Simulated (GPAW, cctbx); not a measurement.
# How far are the atoms of MgO with N on a O site from free atoms?

Question: by how much does bonding change the X-ray structure factors of MgO with N on a O site, and what does a routine refinement make of it?

The cell is our own: MgO with N on a O site, neutral, in a cell of 16 atoms, repeated periodically, so this is a dense ordered array of defects; cell and atoms are relaxed. All numbers below are calculated.

### 1. Find the equilibrium geometry

The density hangs on the geometry, so cell and atoms are relaxed first, with the symmetry held. The cutoff is set higher than for the density because stress converges slowly with plane waves.

Settings: GPAW 26.7.0, PBE, 900 eV, 3×3×3 k-points, Fermi–Dirac width 0.1 eV, spin-polarised, BFGS to 0.04 eV/Å.

```console
$ OMP_NUM_THREADS=1 mpirun -n 8 gpaw python run.py > gpaw.log
```

```text
BFGS:    0      -95.180513        0.255313
BFGS:    1      -95.186122        0.166991
BFGS:    2      -95.192549        0.133968
BFGS:    3      -95.193579        0.128615
BFGS:    4      -95.203215        0.134445
BFGS:    5      -95.207472        0.100042
BFGS:    6      -95.208815        0.028827
cell  6.0529 6.0529 6.0529  60.00 60.00 60.00
volume 156.813 A^3, largest force 0.029 eV/A, largest stress 0.05 GPa
```

After 6 steps the volume has changed by +1.7 % and the energy by -0.028 eV; the largest stress left is 0.05 GPa. It took 3.4 min on 8 cores of Arm Neoverse V2 (shared host), peak memory 4.3 GiB.

Shortest distances after relaxation: Mg–O 2.128 Å, Mg–N 2.152 Å, Mg–Mg 3.010 Å, O–O 3.026 Å.

Relaxed structure: Fm-3m (no. 225), a = 8.5601 Å, b = 8.5601 Å, c = 8.5601 Å, α = 90.00°, β = 90.00°, γ = 90.00°.

```csv
atom,mult.,x,y,z
Mg1,24,0.2486,0,0
Mg2,8,1/4,1/4,3/4
O1,24,1/4,3/4,0
O2,4,0,0,0
N1,4,1/2,0,0
```

### 2. The all-electron density

X-rays see the whole electron density, so the PAW density is rebuilt with its core regions. Subtracting spherical free atoms from the same code cancels the cores and leaves the deformation density Δρ, the part due to bonding.

Settings: PBE, 550 eV, 4×4×4 k-points, Fermi–Dirac width 0.1 eV, spin-polarised; supercell of 16 atoms.

```console
$ OMP_NUM_THREADS=1 mpirun -n 8 gpaw python run.py > gpaw.log
```

```text
|iter:   1|       0s | -102.355884 | +0.69 |       |  +0.7619|
|iter:   2|       3s |  -99.952703 | -0.64 | -0.96 |  +0.7365|
|iter:   3|       5s |  -93.378321 | +0.20 | -1.02 |  +0.5431|
...
|iter:  13|      29s |  -93.455662c| -6.27 | -4.44c|  +0.9738|
|iter:  14|      32s |  -93.455724c| -6.82 | -4.56c|  +0.9779|
|iter:  15|      33s |  -93.455707c| -7.75c| -5.08c|  +0.9769|
```

```text
grid (70, 70, 70)  electrons 159.000  moved by bonding 3.992 e
deformation density beyond 0.5 A of the nuclei: max 0.183, min -0.075 e/A^3
```

Deformation density in a plane through the shortest contact of the N atom at the origin, in 0.01 e/Å³ (clipped at ±99); x from -1.6 to 3.8 Å, y from 2.4 down to -2.4 Å:

```text
 16   8  -3  -2   .   .  -2  -3   8  16   .   .  15   7  -3  -3
 15   8  -3  -1   .   .  -2  -2   9  16   .   .  16   9  -3  -1
  9   3  -4  -6  -2  -2  -6  -4   3  10  16  16  11   3  -4  -6
  2  -1  -3  -2   0   0  -2  -3  -2   2   7   7   2  -2  -4  -3
 -5  -3   0   7  11  11   7   0  -3  -5  -4  -4  -5  -4  -1   7
 -5  -2   7  11   .   .  10   7  -2  -5   .   .  -4  -3   6  15
 -1   0  10  14   .   .  14  10  -1  -1   .   .   0  -2  10  17
 -5  -2   7  10   .   .  11   7  -2  -5   .   .  -4  -3   6  14
 -5  -3   1   7  11  11   7   0  -3  -5  -4  -4  -5  -4  -1   6
  2  -2  -3  -2   0   0  -2  -3  -1   2   7   7   2  -3  -4  -3
 10   3  -4  -6  -2  -2  -6  -4   3   9  16  17  11   3  -4  -6
 16   8  -3  -1   .   .  -2  -2   9  15   .   .  17   9  -3  -1
 16   8  -3  -2   .   .  -2  -3   8  17   .   .  15   7  -3  -3
```

Atoms in or within 0.15 Å of the plane: Mg (2.1, 0.0), Mg (0.0, 2.1), Mg (0.0, -2.1), O (2.1, -2.1), O (2.1, 2.1), N (0.0, 0.0) Å. Dots mark points within about 0.45 Å of a nucleus; large values next to them are atomic features.

Along the shortest contact from the N atom at the map's origin, N–Mg at 2.15 Å, Δρ is +0.04 e/Å³ at the midpoint; the highest value on the line, +0.15, lies at the edge of the range, 0.5 Å from N, and is an atomic rather than a bond feature: little piles up between the atoms. At the midpoints of other shortest contacts it is +0.03 (Mg–O, 2.13 Å), -0.04 (Mg–Mg, 3.01 Å), -0.04 (O–O, 3.03 Å) and -0.03 (O–N, 3.03 Å) e/Å³. Point values carry grid noise of about 0.01 e/Å³. The cell's moment is 0.98 μB; the largest inside an atomic sphere is 0.24 μB. The run needed 15 iterations, 52 s.

Voronoi charges that stand out: N16 -0.442, Mg4 +0.418, Mg5 +0.418, O15 -0.407, Mg1 +0.398, Mg2 +0.398 e; medians by element: Mg +0.398, O -0.396, N -0.442 e.

### 3. Structure factors

The Fourier components of Δρ, added to those of the free atoms, give the static X-ray structure factors; the Mott–Bethe relation turns them into the Fourier components V of the potential that fast electrons feel.

```text
static structure factors of the conventional cell: F in electrons, V (Mott-Bethe) in volts
   h  k  l      d  |F| table  |F| free   |F| DFT   change   |V| free  |V| DFT  change %
   1  1  1  4.9422     6.392     6.403     6.117   -0.286     0.010    0.061        -
   0  2  0  4.2801     4.282     4.277     4.020   -0.258     0.039    0.005    -88.4
   0  2  2  3.0265     4.319     4.273     4.244   -0.029     0.020    0.018     -9.5
   1  3  1  2.5810     3.675     3.606     3.770    0.164     0.021    0.029     38.6
   2  2  2  2.4711   104.092   104.846    93.779  -11.067     1.210    1.704     40.8
   0  4  0  2.1400   423.195   421.666   429.805    8.139     7.171    6.899     -3.8
   1  3  3  1.9638     1.168     1.096     1.365    0.269     0.034    0.041     22.4
   0  4  2  1.9141     3.879     3.802     4.029    0.227     0.006    0.000        -
   2  4  2  1.7473     3.636     3.574     3.827    0.254     0.010    0.004        -
   3  3  3  1.6474     1.110     1.143     0.857   -0.286     0.044    0.050     12.8
   1  5  1  1.6474     6.983     6.920     7.227    0.307     0.056    0.050    -10.9
   0  4  4  1.5132   341.467   340.458   341.230    0.772     4.943    4.930     -0.3
   1  5  3  1.4469     4.407     4.381     4.436    0.055     0.032    0.031     -2.6
   2  4  4  1.4267     3.002     2.985     3.031    0.046     0.017    0.016        -
```

The largest X-ray change is -11.07 e on 222, 10.6 % of |F|. For electrons V goes as (Z − F)/g², so a change of F counts against Z − F, which is small at low angle and wherever the atoms' terms cancel: |V| of 222 moves by +40.8 % (1.21 to 1.70 V) against -10.6 % in |F|. The last three rows change by 0.77 e or less, against 11.07 e at the top: the effect is concentrated at low angle. The tabulated Hartree–Fock atoms differ from the free DFT atoms by up to 1.53 e, so the choice of reference atom matters too.

The weak rows with an odd index exist only through the defect array; among them the largest relative change is on 333, which goes from 1.14 to 0.86 e (-25.0 %).

### 4. What a spherical-atom refinement makes of it

Routine crystallography fits spherical atoms. To see the bias, intensities are simulated from tabulated atoms plus the DFT change ΔF, so that bonding alone can misfit (5208 reflections of the full sphere, merged to the counts below, to 0.5 Å, 1 % proportional noise plus counting noise, assumed isotropic U as listed, Δρ smeared by the mean U) and refined with cctbx over different ranges.

| range | data | R1 | GooF | U Mg1 (true 0.0094) | U Mg2 (true 0.0094) | U O1 (true 0.0104) | U O2 (true 0.0104) | largest shift (Å) | Δρ max, min (e/Å³) |
| --- | --- | --- | --- | --- | --- | --- | --- | --- | --- |
| all data | 172 | 0.0125 | 2.30 | 0.0094 | 0.0094 | 0.0104 | 0.0104 | 0.0000 | 0.35, -0.18 |
| low resolution, d > 0.84 | 46 | 0.0157 | 4.26 | 0.0093 | 0.0092 | 0.0108 | 0.0107 | 0.0003 | 0.21, -0.09 |
| high order, d < 0.75 | 113 | 0.0074 | 0.98 | 0.0094 | 0.0094 | 0.0105 | 0.0100 | 0.0004 | 0.15, -0.18 |
| occupancies free, d > 0.7 | 74 | 0.0133 | 2.98 | 0.0095 | 0.0093 | 0.0117 | 0.0115 | 0.0003 | 0.16, -0.12 |

With all data GooF is 2.30, so the misfit of spherical atoms stands above the noise; the top residual peak lies 0.69 Å from O and 1.45 Å from Mg. No U is off by more than 3 s.u. at low resolution. With Mg1 held at 1 and the scale free, the other occupancies refine to Mg2 0.998(0.007), O1 1.028(0.007), O2 1.027(0.014) and N1 1.034(0.017), on sites that are all full: they absorb part of the misfit, and only ratios to the fixed site mean anything.

### 5. Answer

Bonding moves 3.99 e in the primitive cell of MgO with N on a O site and changes the structure factors of the conventional cell in the table above by at most 11.07 e (222, 10.6 %). The bond at the defect, N–Mg, has Δρ = +0.04 e/Å³ at its midpoint. With all data GooF is 2.30, so the misfit of spherical atoms stands above the noise. Limits: static density, frozen cores, no spin–orbit coupling; a small neutral cell, so defects interact; a ferromagnetic start is the only order tried, and the real ground state may be antiferromagnetic or insulating.

[Outputs are excerpts: Python notices, other lines and further rows are left out; steps that failed or that the build refused (PBEsol, TPSS) are not shown.]

[Logs are printed without paths, hosts, clocks, repeated set-up lines and the standing remarks that a program may print on its own settings, such as how far it seeks lower states.]
